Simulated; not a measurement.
**Band gap of HfS2 (1T monolayer) from density functionals to GW**

Wanted: a ladder of band gaps for HfS2 (1T monolayer), from density functionals to G0W0.

Program: an electronic-structure code. Level of theory: density functionals, hybrids and G0W0, plane waves, PAW. Results are calculated unless marked as measured.

### 1. Starting point

The cell holds 3 atoms: 1 Hf and 2 S. Cell: a = 3.656 Å, b = 3.656 Å, c = 29.000 Å, α = 90.0°, β = 90.0°, γ = 120.0°. Vacuum lies along c.

The structure was relaxed with PBE. The runs that relaxed it are not among those shown. Spin-orbit coupling is left out unless a step names it. The default PAW set here is soft_2. Its files were made with PBE. The Coulomb interaction is cut off across the vacuum.

### 2. PBE on the 6×6×1 mesh

Levels along a band path and on the mesh show where this functional puts the band edges.

This step: DFT, PBE, plane waves, PAW.

Input file input.yaml:

```yaml
crystal:
  lattice:
    - [3.6556486985, 0.0, 0.0]
    - [-1.8278243492, 3.1658846402, 0.0]
    - [0.0, 0.0, 29.0]
  atoms:
    - { symbol: Hf, position: [0.0, 0.0, 0.5] }
    - { symbol: S, position: [0.3333333333, 0.6666666667, 0.549798938] }
    - { symbol: S, position: [0.6666666667, 0.3333333333, 0.450201062] }
  periodic: [true, true, false]
kpoints:
  mp_grid: { grid: [6, 6, 1] }
  band_path:
    path:
      - [0, 0, 0]
      - [0.5, 0, 0]
      - [0.3333333333333, 0.3333333333333, 0]
      - [0, 0, 0]
    npoints: 10
hamiltonian:
  xc: pbe
scf:
  occupations: { method: fermi_dirac, width: 0.02 }
  n_extra_bands: 5
output:
  eigenvalues: true
  write_density: true
  write_potential: true
  elf: true
  volumetric_format: npy
```

Command:

```
dft run input.yaml --threads 3 --pin off --max-ram 92160MiB --backend cuda --events-out ev --progress --plain --runs-dir out --devices 1 --max-vram 13GiB  # rebuilt from the run's record
```

Numbers of over 12 decimals in the logs are rounded to 6 here.

Output:

```text
scf.n_extra_bands = 5 over 19 filled bands (N_el = 38.0): the run solves 24 bands
GPUs: using 1 of 1 available (devices: 1).
Engine: dft, x86_64-unknown-linux-gnu
Pseudopotentials: kind: paw
Pseudopotential: Hf, paw, valence charge 26, recommended cutoff 420 eV (normal), Hf.paw
Pseudopotential: S, paw, valence charge 6, recommended cutoff 420 eV (normal), S.paw
Functional definition: PBE
  parameter kappa = 0.804
  parameter beta = 0.066725
  exchange = pbe_x(kappa = kappa, mu = beta*pi^2/3)
  correlation = pbe_c(beta = beta)
device memory: the entry about to start is reckoned to put 3.7 GiB on a device that reports 46.8 GiB free (of which the cap on the GPU budget leaves the run 13.0 GiB)
GPU FFT provider: cuFFT
GPU libraries: cuBLAS 13.8.2, cuFFT 12.4.0, cuSOLVER 12.3.4
Crystal: 3 atoms, lattice volume = 335.627 Å³
Basis set: ecut = 420 eV, 6433 PW (Γ)
Bands: 24, of which v1, the nominal top of the filled ones, is band 19 counted from 1 (18 counted from 0)
Symmetry: 12 space group operations
Space group: P-3m1 (ITA 164), of the structure as read, at distance tolerance 6.9e-5 Å
k-points: 7 of 36
Non-local potential: Hf, projectors of the file, l = 0: 3, l = 1: 2, l = 2: 2, l = 3: 3
Non-local potential: S, projectors of the file, l = 0: 2, l = 1: 2, l = 2: 2
PAW form: soft (Blöchl's): semilocal exchange-correlation on the pseudo side does not see the compensation charge
PAW one-centre angular grid: Hf, 590 points (default); XC on 64 Gauss nodes
PAW one-centre angular grid: S, 110 points (default); XC on 64 Gauss nodes
Initial density: superposition of atomic densities (neutral atoms: chi_scale 0, normalization atom), corrected by the library's trained network
Initial wavefunctions: pseudopotential atomic-orbital guess
GPU buffer pool allocated for 125000 grid points (all kernels)
GPU transforms: local potential and band sums: pruned to the plane-wave sphere, on 25×25×200
Functional: x = pbe(κ = 0.804, μ = 0.219515), c = pbe(β = 0.066725)
SCF iter   1: F=—  HF=-17530.193507 eV  |F-HF|=—  |Δ(HF+E_count)|=         —  Δρ=6.76e-4  dr2=2.13e-3  ethr=1.77e-3  ⟨swp⟩=12.7  Hψ=1203  notcnv=0
preconditioner: auto → none  [insulator: Δε(μ)=1.303 eV  Ē_g=12.167 eV  σ=0.020 eV  W_gap=1.00  n_scr=16 (ndim 8)  ℏωp=11.1 eV  f_vac=0.779  D(μ)=0.00/eV (n_scr^D=0)  ε∞_Penn≈1.8]
SCF iter   2: F=—  HF=-17530.194829 eV  |F-HF|=—  |Δ(HF+E_count)|=   1.32e-3  Δρ=4.37e-4  dr2=1.26e-3  ethr=5.61e-6  ⟨swp⟩=4.1  Hψ=610  notcnv=0  defer=7
SCF iter   3: F=—  HF=-17530.194924 eV  |F-HF|=—  |Δ(HF+E_count)|=   9.48e-5  Δρ=2.42e-4  dr2=2.89e-4  ethr=3.30e-6  ⟨swp⟩=2.4  Hψ=241  notcnv=0  defer=7
SCF iter   4: F=—  HF=-17530.195187 eV  |F-HF|=—  |Δ(HF+E_count)|=   2.63e-4  Δρ=1.16e-4  dr2=3.30e-5  ethr=7.61e-7  ⟨swp⟩=3.1  Hψ=267  notcnv=0  defer=7
SCF iter   5: F=—  HF=-17530.195440 eV  |F-HF|=—  |Δ(HF+E_count)|=   2.53e-4  Δρ=3.28e-5  dr2=4.13e-6  ethr=8.69e-8  ⟨swp⟩=3.6  Hψ=361  notcnv=0  defer=7
SCF iter   6: F=—  HF=-17530.195466 eV  |F-HF|=—  |Δ(HF+E_count)|=   2.62e-5  Δρ=7.03e-6  dr2=9.32e-8  ethr=2.63e-10  ⟨swp⟩=11.3  Hψ=1030  notcnv=0
SCF iter   7: F=-17530.195467 eV  HF=-17530.195467 eV  |F-HF|=1.46e-8  |Δ(HF+E_count)|=   7.80e-7  Δρ=1.79e-6  dr2=1.07e-8  ethr=2.45e-10  ⟨swp⟩=6.1  Hψ=581  notcnv=0
SCF 1 converged in 7 iterations: F = -17530.195467 eV  dr2 = 1.07e-8
[...]
device memory: the entry about to start is reckoned to put 2.5 GiB on a device that reports 38.2 GiB free (of which the cap on the GPU budget leaves the run 13.0 GiB)
NSCF: frozen V_eff on 31 k-points, pencils in batches of 32, up to order 108
WARN: The output density's exchange-correlation potential varies sharply where the density is thin. Do not read a vacuum level from v_tot or v_xc, or from such a field of the output density. On a cell that repeats whose density bears no net charge and no dipole along the vacuum's axis use v_es (v_loc + v_h of the components); under efield.dipole_correction with no amplitude use v_es + v_field, which holds any externa [...]
SCF converged after 7 iterations
Free energy (F): -17530.195467 eV
Harris-Foulkes:  -17530.195467 eV  (|F-HF|=1.46e-8)
Internal energy: -17530.195467 eV  (E = F + TS)
E sigma→0 (E₀):  -17530.195467 eV
Fermi energy:    -5.756208 eV
--- Per-component energies (eV) ---
  E_band       = -791.778075
  E_kinetic    = 632.967536
  E_local      = -75877.926959  (includes V_loc(G=0)·N_el)
  E_nonlocal   = -1187.031123
  E_hartree    = 37332.277370
  E_xc         = -493.534217
  E_vxc        = -440.001982  (∫ρ·V_xc dr)
  E_paw        = -8127.168430  (= ΣΔE_a)
  E_vpaw       = 1415.670732  (= ΣTr[D̂ρ^β])
  E_aug_tail   = 0.000002  (compensation charges beyond the density's cutoff)
  E_ewald      = 30190.220354
  E_smearing   = -0.000000  (= −TS)
  E_closure    = -0.000000  (closes the sum)
  Σ components = -17530.195467   (vs F -17530.195467, Δ=0.00e0)
--- Band table (eV; the first three rows and the last of 7) ---
  k-point 0: bands = [... 15 lower, -9.0126, -7.2259, -6.4099, -6.4099, -4.3422, -4.3422, -3.5891, -1.0935, ... 1 higher]
  k-point 1: bands = [... 15 lower, -8.8665, -7.8826, -6.9796, -6.8451, -4.4572, -3.5880, -3.0743, -1.5264, ... 1 higher]
  k-point 2: bands = [... 15 lower, -8.8475, -8.7324, -7.4418, -7.2303, -4.9243, -2.7063, -2.4555, -0.7303, ... 1 higher]
  k-point 6: bands = [... 15 lower, -9.7717, -8.2092, -8.2092, -8.1413, -3.6401, -2.7858, -2.7858, -0.5124, ... 1 higher]
```

Elapsed: 7.8 s, on 1 × NVIDIA H100 80GB HBM3 (shared by 6 runs) with 3 threads of AMD EPYC 7R13 (Zen 3), shared host; peak memory 0.98 GiB; 12 s of CPU time.

Numbers from this step:

| Property | Result |
| --- | --- |
| filled bands | 19 |
| gap | 1.316 eV |
| valence top at | Γ |
| conduction bottom at | M |
| least direct gap | 2.068 eV |
| cell height | 29.00 Å |
| thickness between outer atoms | 2.888 Å |
| ionisation potential (top face) | 6.410 eV |
| electron affinity (top face) | 5.094 eV |

Over mesh and path the gap is 1.316 eV, from k = Γ to k = (0.500, 0.000, 0.000). The least direct gap found is 2.068 eV, at k = Γ. The program's warnings for this run: xc potential rough in thin density.

### 3. PBE+SOC on the 9×9×1 mesh

This run has two-component orbitals with spin-orbit coupling.

This step: DFT, PBE with spin-orbit coupling, plane waves, PAW.

input.yaml, the sections that differ from step 2:

```yaml
kpoints:
  mp_grid: { grid: [9, 9, 1] }
  band_path:
    path:
      - [0, 0, 0]
      - [0.5, 0, 0]
      - [0.3333333333333, 0.3333333333333, 0]
      - [0, 0, 0]
    npoints: 10
scf:
  occupations: { method: fixed }
  n_extra_bands: 10
magnetization:
  noncollinear: true
  spin_orbit: true
output:
  eigenvalues: true
# crystal, hamiltonian: as in step 2
```

Output:

```text
[...]
GPUs: using 1 of 1 available (devices: 1).
[...]
non-collinear run that drives no moment, with spin-orbit: no starting moment large enough to seed its density (crystal.atoms[].spin), no starting occupations that ask for one, no magnetisation constraint and no magnetic field, so the semilocal B_xc is pinned to zero
[...]
GPU FFT provider: cuFFT
GPU libraries: cuBLAS 13.8.2, cuFFT 12.4.0, cuSOLVER 12.3.4
Crystal: 3 atoms, lattice volume = 335.627 Å³
Basis set: ecut = 420 eV, 6433 PW (Γ)
Bands: 48, of which v1, the nominal top of the filled ones, is band 38 counted from 1 (37 counted from 0)
Symmetry: 12 space group operations + 12 with time reversal
[...]
k-points: 12 of 81
Projection manifold: j_resolved (fully-relativistic pseudo-atomic orbitals)
[...]
GPU buffer pool allocated for 125000 grid points (all kernels)
[...]
NSCF: frozen V_eff on 31 k-points
SCF converged after 9 iterations
Magnetization: |M| = 0.0000 μB,  M = (+0.0000, +0.0000, +0.0000) μB
Absolute magnetization: 0.0000 μB (∫|m|)
  site 0: m = (+0.0000, +0.0000, +0.0000) μB, |m| = 0.0000 μB  (R = 1.05 Å)
  site 1: m = (+0.0000, +0.0000, +0.0000) μB, |m| = 0.0000 μB  (R = 1.05 Å)
  site 2: m = (+0.0000, +0.0000, +0.0000) μB, |m| = 0.0000 μB  (R = 1.05 Å)
Free energy (F): -17548.841287 eV
[...]
Internal energy: -17548.841287 eV  (E = F + TS)
E sigma→0 (E₀):  -17548.841287 eV
Fermi energy:    -6.345161 eV
[...]
--- Band table (eV; the first three rows and the last of 12) ---
  k-point 0: bands = [... 34 lower, -6.4798, -6.4798, -6.3452, -6.3452, -4.3618, -4.3618, -4.3273, -4.3273, ... 6 higher]
  k-point 1: bands = [... 34 lower, -6.9743, -6.9743, -6.7121, -6.7121, -4.3385, -4.3385, -3.9447, -3.9447, ... 6 higher]
  k-point 2: bands = [... 34 lower, -7.2152, -7.2152, -6.8331, -6.8331, -4.6168, -4.6168, -3.2641, -3.2641, ... 6 higher]
  k-point 11: bands = [... 34 lower, -8.2048, -8.2048, -8.1137, -8.1137, -3.6412, -3.6412, -2.8931, -2.8931, ... 6 higher]
```

Wall time 9.9 s (1 × NVIDIA H100 80GB HBM3 (shared by 6 runs) with 3 threads); peak memory 1.3 GiB; 15 s of CPU time.

This step gave:

| Quantity | Value |
| --- | --- |
| filled bands | 38 |
| gap | 1.258 eV |
| valence top at | Γ |
| conduction bottom at | M |
| least direct gap | 1.983 eV |
| cell height | 29.00 Å |
| thickness between outer atoms | 2.888 Å |
| ionisation potential (top face) | 6.345 eV |
| electron affinity (top face) | 5.087 eV |

Over mesh and path the gap is 1.258 eV, from k = Γ to k = (0.500, 0.000, 0.000). The least direct gap found is 1.983 eV, at k = Γ. On the 9×9×1 mesh alone the same run gives 1.277 eV, so that mesh misses an edge of PBE+SOC: 1.277 − 1.258 = +0.019 eV. PBE+SOC against PBE: 1.258 − 1.316 = −0.058 eV. The runs also differ in mesh (6×6×1 and 9×9×1), so how much of this comes from spin-orbit coupling alone is not known.

### 4. HSE06 on the 6×6×1 mesh

HSE06 mixes in a quarter of exact exchange at short range.

This step: DFT, HSE06, plane waves, PAW.

input.yaml, the sections that differ from step 3:

```yaml
kpoints:
  mp_grid: { grid: [6, 6, 1] }
  band_path:
    path: [[0.0, 0.0, 0.0], [0.5, 0.0, 0.0], [0.3333333333, 0.3333333333, 0.0]]
    npoints: 1
hamiltonian:
  xc: hse06
scf:
  occupations: { method: fixed }
  n_extra_bands: 5
  convergence: { dr2_threshold: 1.0e-10 }
# crystal, output: as in step 3
# magnetization: removed
```

Output:

```text
[...]
GPUs: using 1 of 1 available (devices: 1).
[...]
davidson cushion auto → on  (no smearing: the cushion is to keep the highest requested band from converging to the state above it; pin scf.eigensolver.cushion to override)
[...]
GPU FFT provider: cuFFT
GPU libraries: cuBLAS 13.8.2, cuFFT 12.4.0, cuSOLVER 12.3.4
Crystal: 3 atoms, lattice volume = 335.627 Å³
Basis set: ecut = 420 eV, 6433 PW (Γ)
[...]
k-point 0: bands = [... 15 lower, -9.9384, -7.9416, -7.0652, -7.0652, -4.0302, -4.0302, -3.1886, -0.8265, ... 1 higher]
  k-point 1: bands = [... 15 lower, -9.7870, -8.6327, -7.6561, -7.5406, -4.1789, -3.2244, -2.6624, -1.1889, ... 1 higher]
  k-point 2: bands = [... 15 lower, -9.7362, -9.6425, -8.2089, -7.9704, -4.7014, -2.2251, -1.9731, -0.3472, ... 1 higher]
  k-point 6: bands = [... 15 lower, -10.7773, -9.0589, -9.0589, -9.0245, -3.2559, -2.3425, -2.3425, -0.0820, ... 1 higher]
  the weakly bound empty levels are not read free of the cell's end (exact_exchange)
[key lines of the parts left out:]
Free energy (F): -17531.880664 eV
Fermi energy:    -7.065193 eV
```

Wall time 27 s (1 × NVIDIA H100 80GB HBM3 (shared by 6 runs) with 3 threads); peak memory 1.5 GiB; 31 s of CPU time.

This step gave:

| Item | Value |
| --- | --- |
| gap | 2.165 eV |
| valence top at | Γ |
| conduction bottom at | M |
| least direct gap | 3.035 eV |
| ionisation potential (top face) | 7.065 eV |
| electron affinity (top face) | 4.900 eV |
| exact-exchange fraction | 0.25 |

Over mesh and listed points the gap is 2.165 eV, from k = Γ to k = (0.500, 0.000, 0.000). The least direct gap found is 3.035 eV, at k = Γ. HSE06 against PBE: 2.165 − 1.316 = +0.849 eV, with the same mesh, files and cutoff, and both edges at the same k points.

### 5. PBE0 on the 6×6×1 mesh

PBE0 mixes in a quarter of exact exchange at all distances.

This step: DFT, PBE0, plane waves, PAW.

input.yaml, as its differences from that of step 4:

```diff
@@ -16,3 +16,3 @@
 hamiltonian:
-  xc: hse06
+  xc: pbe0
 scf:
@@ -20,3 +20,2 @@
   n_extra_bands: 5
-  convergence: { dr2_threshold: 1.0e-10 }
 output:
```

Output:

```text
[...]
GPUs: using 1 of 1 available (devices: 1).
[...]
GPU FFT provider: cuFFT
GPU libraries: cuBLAS 13.8.2, cuFFT 12.4.0, cuSOLVER 12.3.4
Crystal: 3 atoms, lattice volume = 335.627 Å³
Basis set: ecut = 420 eV, 6433 PW (Γ)
Bands: 24, of which v1, the nominal top of the filled ones, is band 19 counted from 1 (18 counted from 0)
Symmetry: 12 space group operations
[...]
k-points: 7 of 36
[...]
k-point 0: bands = [... 15 lower, -10.3477, -8.3248, -7.4107, -7.4107, -3.6870, -3.6870, -2.8310, -0.5385, ... 1 higher]
  k-point 1: bands = [... 15 lower, -10.1928, -9.0157, -8.0158, -7.9142, -3.8342, -2.8635, -2.2950, -0.8405, ... 1 higher]
  k-point 2: bands = [... 15 lower, -10.1443, -10.0474, -8.5803, -8.3504, -4.3610, -1.8540, -1.6007, 0.0103, ... 1 higher]
  k-point 6: bands = [... 15 lower, -11.1974, -9.4555, -9.4555, -9.4225, -2.8984, -1.9681, -1.9681, 0.2894, ... 1 higher]
  the weakly bound empty levels are not read free of the cell's end (exact_exchange)
[key lines of the parts left out:]
Free energy (F): -17529.957132 eV
Fermi energy:    -7.410712 eV
```

Elapsed: 21 s, on 1 × NVIDIA H100 80GB HBM3 (shared by 6 runs) with 3 threads; peak memory 1.5 GiB; 28 s of CPU time.

Numbers from this step:

```
gap                             : 2.849 eV
valence top at                  : Γ
conduction bottom at            : M
least direct gap                : 3.724 eV
ionisation potential (top face) : 7.411 eV
electron affinity (top face)    : 4.561 eV
exact-exchange fraction         : 0.25
```

Over mesh and listed points the gap is 2.849 eV, from k = Γ to k = (0.500, 0.000, 0.000). The least direct gap found is 3.724 eV, at k = Γ. PBE0 against HSE06: 2.849 − 2.165 = +0.684 eV, with the same mesh, files and cutoff, and both edges at the same k points.

### 6. G0W0@PBE, 6×6×1 mesh, 879 empty bands, screening to 110 eV

G0W0 replaces the xc potential by a self-energy built once from the orbitals of the start. Levels are corrected in the window of bands that the input names, at points of the mesh.

This step: G0W0 on PBE, plane waves, PAW.

input.yaml, as its differences from that of step 5:

```diff
@@ -12,11 +12,12 @@
   mp_grid: { grid: [6, 6, 1] }
-  band_path:
-    path: [[0.0, 0.0, 0.0], [0.5, 0.0, 0.0], [0.3333333333, 0.3333333333, 0.0]]
-    npoints: 1
 hamiltonian:
-  xc: pbe0
+  xc: pbe
 scf:
   occupations: { method: fixed }
-  n_extra_bands: 5
-output:
-  eigenvalues: true
+  convergence: { dr2_threshold: 1.0e-10 }
+gw:
+  n_empty_bands: 879
+  ecut_chi: 110.0
+  qp_bands: [v2, c2]
+  qp_kpoints: band_edges
+  screening: { model: contour_deformation }
```

Output:

```text
GPUs: using 1 of 1 available (devices: 1).
[...]
GPU FFT provider: cuFFT
GPU libraries: cuBLAS 13.8.2, cuFFT 12.4.0, cuSOLVER 12.3.4
Crystal: 3 atoms, lattice volume = 335.627 Å³
Basis set: ecut = 420 eV, 6433 PW (Γ)
Bands: 23, of which v1, the nominal top of the filled ones, is band 19 counted from 1 (18 counted from 0)
Symmetry: 12 space group operations
[...]
k-points: 7 of 36
[...]
1    21     -3.5880   -11.1632    -4.6769   -16.4701  0.7156    -2.9426    -2.9581  root
[...]
6    18     -8.2093   -18.3240     2.4778   -15.1210  0.6774    -8.9575    -8.9345  root
     6    19     -8.1414   -18.0896     2.5768   -14.6820  0.6983    -9.0063    -8.9721  root
     6    20     -3.6401   -10.2412    -4.8844   -15.7625  0.7242    -2.9883    -3.0033  root
     6    21     -2.7858   -10.9791    -4.9976   -16.6104  0.7000    -2.1354    -2.1521  root
[key lines of the parts left out:]
SCF converged after 9 iterations
Free energy (F): -17530.195467 eV
Fermi energy:    -6.409948 eV
```

Elapsed: 91 s, on 1 × NVIDIA H100 80GB HBM3 (shared by 6 runs) with 3 threads; peak memory 2.9 GiB; 2.3 min of CPU time.

Numbers from this step:

```yaml
bands_summed: 898
plane_waves_in_the_screening_matrix: 895
g0w0_gap_over_the_corrected_points: 2.573 eV
k_of_the_valence_top: 0, 0, 0
k_of_the_conduction_bottom: 0, -0.5, 0
starting_gap_on_the_mesh: 1.316 eV
z_at_the_valence_top: 0.7263
z_at_the_conduction_bottom: 0.7373
least_direct_g0w0_gap_over_the_corrected_points: 3.428 eV
```

Over all 7 irreducible mesh points the G0W0 gap is 2.573 eV, from k = Γ to k = (0.000, -0.500, 0.000). The PBE gap of this run on the mesh is 1.316 eV. The two states that bound the G0W0 gap lie that far apart at the start, so the correction of the gap is 2.573 − 1.316 = +1.257 eV.

[end of part 1 of 2]

[Paths, hosts, dates, memory and timing lines, banners, echoed tables and standing remarks are left out of the program output.]

[Logs are printed without paths, hosts, clocks, repeated set-up lines and the standing remarks that a program may print on its own settings, such as how far it seeks lower states.]

[Runs of the session that timed out or met a known fault of the program may be left out.]

[Cells called generated may have been cut or substituted from an entry of the Crystallography Open Database or the Materials Project.]

[Hosts, paths, dates, database ids (printed as entryN), source tags and the programs' standing remarks are cut or masked in the printed files.]
